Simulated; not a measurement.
# Thickness series of a Mo/GaN/ZrN junction, part 5 of 6

Wanted: T(E), the conductance and its decay constant for Mo/GaN/ZrN. The lower electrode is Mo bcc(001), the upper one ZrN rock salt(001); the barrier is GaN zinc blende(001) (Ga and N faces). In the first transport cell, after relaxation, the nearest pair of electrode and barrier is Mo–Ga at 2.81 Å, at a slant, at the lower face and Zr–N at 2.22 Å, at a slant, at the upper one. All share a net of side 3.184 Å, which strains the lower electrode by +1.1 %, the upper one by -2.1 % and the barrier by -1.0 %, against typed lattice constants near PBE's. The first steps treat the bulk electrodes alone.

PBE DFT, plane waves, PAW files (the session's first sound run).

So far, transmission at the Fermi level (a spin, zone mean): step 5 (transmission over a wide range of energy) 0.00561; step 6 (39 atoms, atomic planes in the barrier 4, gap between the …) 0.0240; step 7 (41 atoms, atomic planes in the barrier 6, gap between the …) 0.0176. Also channels of the lower lead: step 5 1.7.

**8. Conductance on a fine mesh, 43 atoms**

Level of this step: PBE DFT, plane waves, PAW files; ballistic transmission by layer matching between semi-infinite leads.

System of this step: Mo/GaN/ZrN. The cell holds 43 atoms: 11 Mo, 4 Ga, 16 N and 12 Zr. Cell: a = 3.184 Å, b = 3.184 Å, c = 66.836 Å, α = 90.0°, β = 90.0°, γ = 90.0°. Regions: left electrode, 11 atoms (11 Mo); barrier, 8 atoms (4 Ga and 4 N); right electrode, 24 atoms (12 N and 12 Zr). Vacuum lies along c.

Barrier layers are added or taken out in the middle, and the relaxed faces stay.

input.yaml

```yaml
crystal:
  lattice:
    - [3.184, 0.0, 0.0]
    - [0.0, 3.184, 0.0]
    - [0.0, 0.0, 66.8355975348]
  atoms:
    - { symbol: Mo, position: [0.0, 0.0, 0.1047346064] }
    - { symbol: Mo, position: [0.5, 0.5, 0.1282570745] }
    - { symbol: Mo, position: [0.0, 0.0, 0.1517795426] }
    - { symbol: Mo, position: [0.5, 0.5, 0.1753020108] }
    - { symbol: Mo, position: [0.0, 0.0, 0.1988244789] }
    - { symbol: Mo, position: [0.5, 0.5, 0.222346947] }
    - { symbol: Mo, position: [0.0, 0.0, 0.2458694152] }
    - { symbol: Mo, position: [0.5, 0.5, 0.2693918833] }
    - { symbol: Mo, position: [0.0, 0.0, 0.2929143514] }
    - { symbol: Mo, position: [0.5, 0.5, 0.3164368196] }
    - { symbol: Mo, position: [0.0, 0.0, 0.3373393636] }
    - { symbol: Ga, position: [0.5, 0.5, 0.3625583203] }
    - { symbol: "N", position: [0.0, 0.5, 0.3807938911] }
    - { symbol: Ga, position: [0.0, 0.0, 0.3980674823] }
    - { symbol: "N", position: [0.5, 0.0, 0.4151873684] }
    - { symbol: Ga, position: [0.5, 0.5, 0.4325031511] }
    - { symbol: "N", position: [0.0, 0.5, 0.4495398199] }
    - { symbol: Ga, position: [0.0, 0.0, 0.4669348614] }
    - { symbol: "N", position: [0.5, 0.0, 0.4839659803] }
    - { symbol: "N", position: [0.0, 0.0, 0.5165667811] }
    - { symbol: Zr, position: [0.5, 0.5, 0.50720739] }
    - { symbol: "N", position: [0.5, 0.5, 0.5485958343] }
    - { symbol: Zr, position: [0.0, 0.0, 0.5485958343] }
    - { symbol: "N", position: [0.0, 0.0, 0.5832627902] }
    - { symbol: Zr, position: [0.5, 0.5, 0.5832627902] }
    - { symbol: "N", position: [0.5, 0.5, 0.6179297462] }
    - { symbol: Zr, position: [0.0, 0.0, 0.6179297462] }
    - { symbol: "N", position: [0.0, 0.0, 0.6525967021] }
    - { symbol: Zr, position: [0.5, 0.5, 0.6525967021] }
    - { symbol: "N", position: [0.5, 0.5, 0.687263658] }
    - { symbol: Zr, position: [0.0, 0.0, 0.687263658] }
    - { symbol: "N", position: [0.0, 0.0, 0.721930614] }
    - { symbol: Zr, position: [0.5, 0.5, 0.721930614] }
    - { symbol: "N", position: [0.5, 0.5, 0.7565975699] }
    - { symbol: Zr, position: [0.0, 0.0, 0.7565975699] }
    - { symbol: "N", position: [0.0, 0.0, 0.7912645258] }
    - { symbol: Zr, position: [0.5, 0.5, 0.7912645258] }
    - { symbol: "N", position: [0.5, 0.5, 0.8259314818] }
    - { symbol: Zr, position: [0.0, 0.0, 0.8259314818] }
    - { symbol: "N", position: [0.0, 0.0, 0.8605984377] }
    - { symbol: Zr, position: [0.5, 0.5, 0.8605984377] }
    - { symbol: "N", position: [0.5, 0.5, 0.8952653936] }
    - { symbol: Zr, position: [0.0, 0.0, 0.8952653936] }
kpoints:
  mp_grid: { grid: [8, 8, 1] }
scf:
  occupations: { method: fermi_dirac, width: 0.1 }
  max_iter: 150
hamiltonian:
  xc: pbe
output:
  transmission:
    kmesh: [26, 26]
    e_range: [-0.26, 0.27]
    de: 0.0375
    leads: [[4, 5], [31, 33]]
```

Started as:

```console
> dft run input.yaml --threads 4 --pin off --max-ram 10240MiB --backend cpu --events-out ev --progress --plain --runs-dir out
```

Numbers of over 12 decimals in the logs are rounded to 6 here.

The program printed:

```text
[...]
Crystal: 43 atoms, lattice volume = 677.570 Å³
Basis set: ecut = 420 eV, 13311 PW (Γ)
Bands: 258, of which v1, the nominal top of the filled ones, is band 215 counted from 1 (214 counted from 0)
Symmetry: 4 space group operations
[...]
k-points: 25 of 64
[...]
channels       : 1.600592e0 a spin
[...]
slowest decay  : 0.0586 /Å at (0.1923, 0.4615)
[...]
filled         : 1.5 meV under the level at which it is neutral
    channels       : 1.384615e0 a spin
[...]
slowest decay  : 0.1214 /Å at (0.3846, 0.0769)
  junction   : crystal 0 to crystal 1, 14.77 to 46.39 Å
    transmission   : 1.054530e-2 a spin
[...]
resistance     : 1.3613e-1 Ω µm² beyond half of each lead's own
[key lines of the parts left out:]
SCF converged after 12 iterations
Free energy (F): -126038.443629 eV
Fermi energy:    13.719947 eV
```

The job ended after 15 min (4 threads of Arm Neoverse V1, shared host; peak memory 5.3 GiB).

One spin. Table of transmission, zone mean by energy, zero at the Fermi level:

```tsv
energy (eV)	transmission, zone mean
-0.260	9.7e-4
-0.223	0.00106
-0.185	0.00167
-0.147	0.00191
-0.110	0.00288
-0.072	0.00701
-0.035	0.00872
0.003	0.0105
0.040	0.0115
0.077	0.00714
0.115	0.00666
0.152	0.0127
0.190	0.00590
0.228	0.00398
0.265	0.00315
```

G = 7.3e12 S/m² (1/G = 0.137 Ω µm²), 0.65 times the step before of this kind, a change inside the error estimates. The largest error estimate is 132 %, from the leads' potential steps. In the worse lead the potential repeats within 57 meV, which the program flags as too much for a lead, so G carries that doubt.

**9. Conductance on a fine mesh, 45 atoms**

System of this step: Mo/GaN/ZrN. The cell holds 45 atoms: 11 Mo, 5 Ga, 17 N and 12 Zr. Cell: a = 3.184 Å, b = 3.184 Å, c = 69.132 Å, α = 90.0°, β = 90.0°, γ = 90.0°. Regions: left electrode, 11 atoms (11 Mo); barrier, 10 atoms (5 Ga and 5 N); right electrode, 24 atoms (12 N and 12 Zr). Vacuum lies along c.

Barrier layers are added or taken out in the middle, and the relaxed faces stay.

input.yaml

```yaml
crystal:
  lattice:
    - [3.184, 0.0, 0.0]
    - [0.0, 3.184, 0.0]
    - [0.0, 0.0, 69.1315641588]
  atoms:
    - { symbol: Mo, position: [0.0, 0.0, 0.1012562074] }
    - { symbol: Mo, position: [0.5, 0.5, 0.1239974579] }
    - { symbol: Mo, position: [0.0, 0.0, 0.1467387083] }
    - { symbol: Mo, position: [0.5, 0.5, 0.1694799587] }
    - { symbol: Mo, position: [0.0, 0.0, 0.1922212091] }
    - { symbol: Mo, position: [0.5, 0.5, 0.2149624596] }
    - { symbol: Mo, position: [0.0, 0.0, 0.23770371] }
    - { symbol: Mo, position: [0.5, 0.5, 0.2604449604] }
    - { symbol: Mo, position: [0.0, 0.0, 0.2831862109] }
    - { symbol: Mo, position: [0.5, 0.5, 0.3059274613] }
    - { symbol: Mo, position: [0.0, 0.0, 0.3261357993] }
    - { symbol: Ga, position: [0.5, 0.5, 0.3505171954] }
    - { symbol: "N", position: [0.0, 0.5, 0.3681471346] }
    - { symbol: Ga, position: [0.0, 0.0, 0.3848470429] }
    - { symbol: "N", position: [0.5, 0.0, 0.401398351] }
    - { symbol: Ga, position: [0.5, 0.5, 0.4181390497] }
    - { symbol: "N", position: [0.0, 0.5, 0.4346099043] }
    - { symbol: Ga, position: [0.0, 0.0, 0.4513506029] }
    - { symbol: "N", position: [0.5, 0.0, 0.4678214575] }
    - { symbol: Ga, position: [0.5, 0.5, 0.4846387826] }
    - { symbol: "N", position: [0.0, 0.5, 0.5011042716] }
    - { symbol: "N", position: [0.5, 0.5, 0.5326223492] }
    - { symbol: Zr, position: [0.0, 0.0, 0.523573798] }
    - { symbol: "N", position: [0.0, 0.0, 0.5635876678] }
    - { symbol: Zr, position: [0.5, 0.5, 0.5635876678] }
    - { symbol: "N", position: [0.5, 0.5, 0.5971032803] }
    - { symbol: Zr, position: [0.0, 0.0, 0.5971032803] }
    - { symbol: "N", position: [0.0, 0.0, 0.6306188927] }
    - { symbol: Zr, position: [0.5, 0.5, 0.6306188927] }
    - { symbol: "N", position: [0.5, 0.5, 0.6641345052] }
    - { symbol: Zr, position: [0.0, 0.0, 0.6641345052] }
    - { symbol: "N", position: [0.0, 0.0, 0.6976501177] }
    - { symbol: Zr, position: [0.5, 0.5, 0.6976501177] }
    - { symbol: "N", position: [0.5, 0.5, 0.7311657302] }
    - { symbol: Zr, position: [0.0, 0.0, 0.7311657302] }
    - { symbol: "N", position: [0.0, 0.0, 0.7646813427] }
    - { symbol: Zr, position: [0.5, 0.5, 0.7646813427] }
    - { symbol: "N", position: [0.5, 0.5, 0.7981969551] }
    - { symbol: Zr, position: [0.0, 0.0, 0.7981969551] }
    - { symbol: "N", position: [0.0, 0.0, 0.8317125676] }
    - { symbol: Zr, position: [0.5, 0.5, 0.8317125676] }
    - { symbol: "N", position: [0.5, 0.5, 0.8652281801] }
    - { symbol: Zr, position: [0.0, 0.0, 0.8652281801] }
    - { symbol: "N", position: [0.0, 0.0, 0.8987437926] }
    - { symbol: Zr, position: [0.5, 0.5, 0.8987437926] }
kpoints:
  mp_grid: { grid: [8, 8, 1] }
scf:
  occupations: { method: fermi_dirac, width: 0.1 }
  max_iter: 150
hamiltonian:
  xc: pbe
output:
  transmission:
    kmesh: [26, 26]
    e_range: [-0.26, 0.27]
    de: 0.0375
    leads: [[4, 5], [33, 35]]
```

The program printed:

```text
Engine: dft, aarch64-unknown-linux-gnu
Pseudopotentials: kind: paw
Pseudopotential: Mo, paw, valence charge 14, recommended cutoff 420 eV (normal), Mo.paw
Pseudopotential: Ga, paw, valence charge 13, recommended cutoff 420 eV (normal), Ga.paw
Pseudopotential: N, paw, valence charge 5, recommended cutoff 420 eV (normal), N.paw
Pseudopotential: Zr, paw, valence charge 12, recommended cutoff 420 eV (normal), Zr.paw
Functional definition: PBE
  parameter kappa = 0.804
  parameter beta = 0.066725
  exchange = pbe_x(kappa = kappa, mu = beta*pi^2/3)
  correlation = pbe_c(beta = beta)
Crystal: 45 atoms, lattice volume = 700.846 Å³
Basis set: ecut = 420 eV, 13751 PW (Γ)
Bands: 269, of which v1, the nominal top of the filled ones, is band 224 counted from 1 (223 counted from 0)
Symmetry: 4 space group operations
Space group: Pmm2 (ITA 25), of the structure as read, at distance tolerance 8.9e-5 Å
k-points: 25 of 64
Non-local potential: Mo, projectors of the file, l = 0: 3, l = 1: 2, l = 2: 2, l = 3: 1
Non-local potential: Ga, projectors of the file, l = 0: 2, l = 1: 2, l = 2: 3, l = 3: 1
Non-local potential: N, projectors of the file, l = 0: 2, l = 1: 2, l = 2: 1
Non-local potential: Zr, projectors of the file, l = 0: 3, l = 1: 2, l = 2: 2, l = 3: 2
PAW form: soft (Blöchl's): semilocal exchange-correlation on the pseudo side does not see the compensation charge
PAW one-centre angular grid: Mo, 590 points (default); XC on 64 Gauss nodes
PAW one-centre angular grid: Ga, 590 points (default); XC on 64 Gauss nodes
PAW one-centre angular grid: N, 110 points (default); XC on 64 Gauss nodes
PAW one-centre angular grid: Zr, 590 points (default); XC on 64 Gauss nodes
Initial density: superposition of atomic densities (neutral atoms: chi_scale 0, normalization atom), corrected by the library's trained network
Initial wavefunctions: pseudopotential atomic-orbital guess
Functional: x = pbe(κ = 0.804, μ = 0.219515), c = pbe(β = 0.066725)
SCF iter   1: F=—  HF=-130207.010862 eV  |F-HF|=—  |Δ(HF+E_count)|=         —  Δρ=1.28e-2  dr2=2.36e2  ethr=1.77e-3  ⟨swp⟩=8.2  Hψ=28633  notcnv=0  defer=16
preconditioner: auto → LDOS  [metal: Δε(μ)=0.018 eV  Ē_g=9.009 eV  σ=0.100 eV  W_gap=0.04  n_scr=194 (ndim 8)  ℏωp=22.8 eV  f_vac=0.158  D(μ)=16.81/eV (n_scr^D=104)  β→1.0]
SCF iter   2: F=—  HF=-130206.434990 eV  |F-HF|=—  |Δ(HF+E_count)|=   5.76e-1  Δρ=4.96e-3  dr2=1.52e1  ethr=1.77e-3  ⟨swp⟩=2.4  Hψ=8126  notcnv=0  defer=28
SCF iter   3: F=—  HF=-130206.350136 eV  |F-HF|=—  |Δ(HF+E_count)|=   8.49e-2  Δρ=2.00e-3  dr2=6.47e-1  ethr=1.77e-3  ⟨swp⟩=2.2  Hψ=7421  notcnv=0  defer=29
SCF iter   4: F=—  HF=-130206.346669 eV  |F-HF|=—  |Δ(HF+E_count)|=   3.47e-3  Δρ=7.47e-4  dr2=2.33e-2  ethr=1.44e-4  ⟨swp⟩=1.4  Hψ=7084  notcnv=0  defer=37
SCF iter   5: F=—  HF=-130206.346051 eV  |F-HF|=—  |Δ(HF+E_count)|=   6.19e-4  Δρ=1.28e-4  dr2=4.12e-3  ethr=5.20e-6  ⟨swp⟩=1.9  Hψ=8360  notcnv=0  defer=34
SCF iter   6: F=—  HF=-130206.346076 eV  |F-HF|=—  |Δ(HF+E_count)|=   2.57e-5  Δρ=6.21e-5  dr2=1.96e-4  ethr=9.19e-7  ⟨swp⟩=1.7  Hψ=7699  notcnv=0  defer=34
SCF iter   7: F=—  HF=-130206.346094 eV  |F-HF|=—  |Δ(HF+E_count)|=   1.73e-5  Δρ=4.82e-5  dr2=4.71e-5  ethr=4.38e-8  ⟨swp⟩=2.4  Hψ=9950  notcnv=0  defer=34
SCF iter   8: F=—  HF=-130206.346607 eV  |F-HF|=—  |Δ(HF+E_count)|=   5.13e-4  Δρ=3.60e-5  dr2=1.91e-5  ethr=1.05e-8  ⟨swp⟩=3.0  Hψ=10655  notcnv=0  defer=31
SCF iter   9: F=—  HF=-130206.346605 eV  |F-HF|=—  |Δ(HF+E_count)|=   1.72e-6  Δρ=1.09e-5  dr2=4.13e-6  ethr=4.26e-9  ⟨swp⟩=3.0  Hψ=10426  notcnv=0  defer=31
SCF iter  10: F=—  HF=-130206.346605 eV  |F-HF|=—  |Δ(HF+E_count)|=   1.54e-8  Δρ=5.55e-6  dr2=1.19e-6  ethr=9.22e-10  ⟨swp⟩=2.6  Hψ=10220  notcnv=0  defer=31
SCF iter  11: F=—  HF=-130206.346605 eV  |F-HF|=—  |Δ(HF+E_count)|=   2.01e-8  Δρ=2.39e-6  dr2=2.39e-7  ethr=2.65e-10  ⟨swp⟩=2.4  Hψ=9451  notcnv=0  defer=31
SCF iter  12: F=-130206.346605 eV  HF=-130206.346605 eV  |F-HF|=3.21e-8  |Δ(HF+E_count)|=   1.14e-8  Δρ=1.03e-6  dr2=3.99e-8  ethr=2.23e-11  ⟨swp⟩=10.8  Hψ=18108  notcnv=0
SCF 1 converged in 12 iterations: F = -130206.346605 eV  dr2 = 3.99e-8
[...]
transmission: 1294 of 12936 steps passed
transmission: 2588 of 12936 steps passed
WARN: the run was ended behind the SCF: a stop after 3735 completed steps of the transmission. The result of record stands; what else was asked for is given out only as far as it was finished by then, or is formed of that. The run will not end as completed
SCF converged after 12 iterations
Free energy (F): -130206.346605 eV
Harris-Foulkes:  -130206.346605 eV  (|F-HF|=3.21e-8)
Internal energy: -130205.749873 eV  (E = F + TS)
E sigma→0 (E₀):  -130206.048239 eV
Entropy (-TS):   -0.596732 eV (-13.261 meV/atom)
Fermi energy:    13.608935 eV
--- Per-component energies (eV) ---
  E_band       = -2625.595647
  E_kinetic    = 11692.544967
  E_local      = -618618.141389  (includes V_loc(G=0)·N_el)
  E_nonlocal   = 5418.955008
  E_hartree    = 305129.916657
  E_xc         = -5350.269257
  E_vxc        = -6433.854100  (∫ρ·V_xc dr)
  E_paw        = -82777.703246  (= ΣΔE_a)
  E_vpaw       = -4944.861541  (= ΣTr[D̂ρ^β])
  E_aug_tail   = 0.002123  (compensation charges beyond the density's cutoff)
  E_ewald      = 254298.945264
  E_smearing   = -0.596732  (= −TS)
  E_closure    = 0.000000  (closes the sum)
  Σ components = -130206.346605   (vs F -130206.346605, Δ=0.00e0)
--- Band table (eV; the first three rows and the last of 25) ---
  k-point 0: bands = [... 220 lower, 12.5660, 12.5687, 12.7264, 12.7742, 12.8488, 12.8493, 12.9054, 12.9518, ... 41 higher]
  k-point 1: bands = [... 220 lower, 12.8135, 12.8836, 12.9879, 13.0190, 13.1433, 13.1712, 13.2717, 13.3520, ... 41 higher]
  k-point 2: bands = [... 220 lower, 13.2739, 13.3273, 13.5032, 13.5317, 13.7454, 13.7745, 13.8966, 13.9680, ... 41 higher]
  k-point 24: bands = [... 220 lower, 12.9285, 13.3353, 13.5063, 13.5116, 13.7393, 14.2480, 14.2722, 14.3528, ... 41 higher]
Error: SIGTERM received: cancelled by the caller after 3735 completed steps of the transmission, in an analysis behind the self-consistent cycle: that cycle's result was reported, and what else the deck asks for behind it is given out only as far as it was finished by then, or is formed of that: a resume of the run directory makes the rest
```

Wall time 9.9 min (4 threads); peak memory 5.7 GiB.

The run was cut off at the time limit after its SCF cycle had converged; no result of it is taken.

The program's message: “Error: SIGTERM received: cancelled by the caller after 3735 completed steps of the transmission, in an analysis behind the self-consistent cycle: that cycle's result was reported, and what else the de …”

(Part 5 of 6 ends here.)

[Logs are printed without paths, hosts, clocks, repeated set-up lines and the standing remarks that a program may print on its own settings, such as how far it seeks lower states.]

[Hosts, paths, dates, database ids (printed as entryN), source tags and the programs' standing remarks are cut or masked in the printed files.]
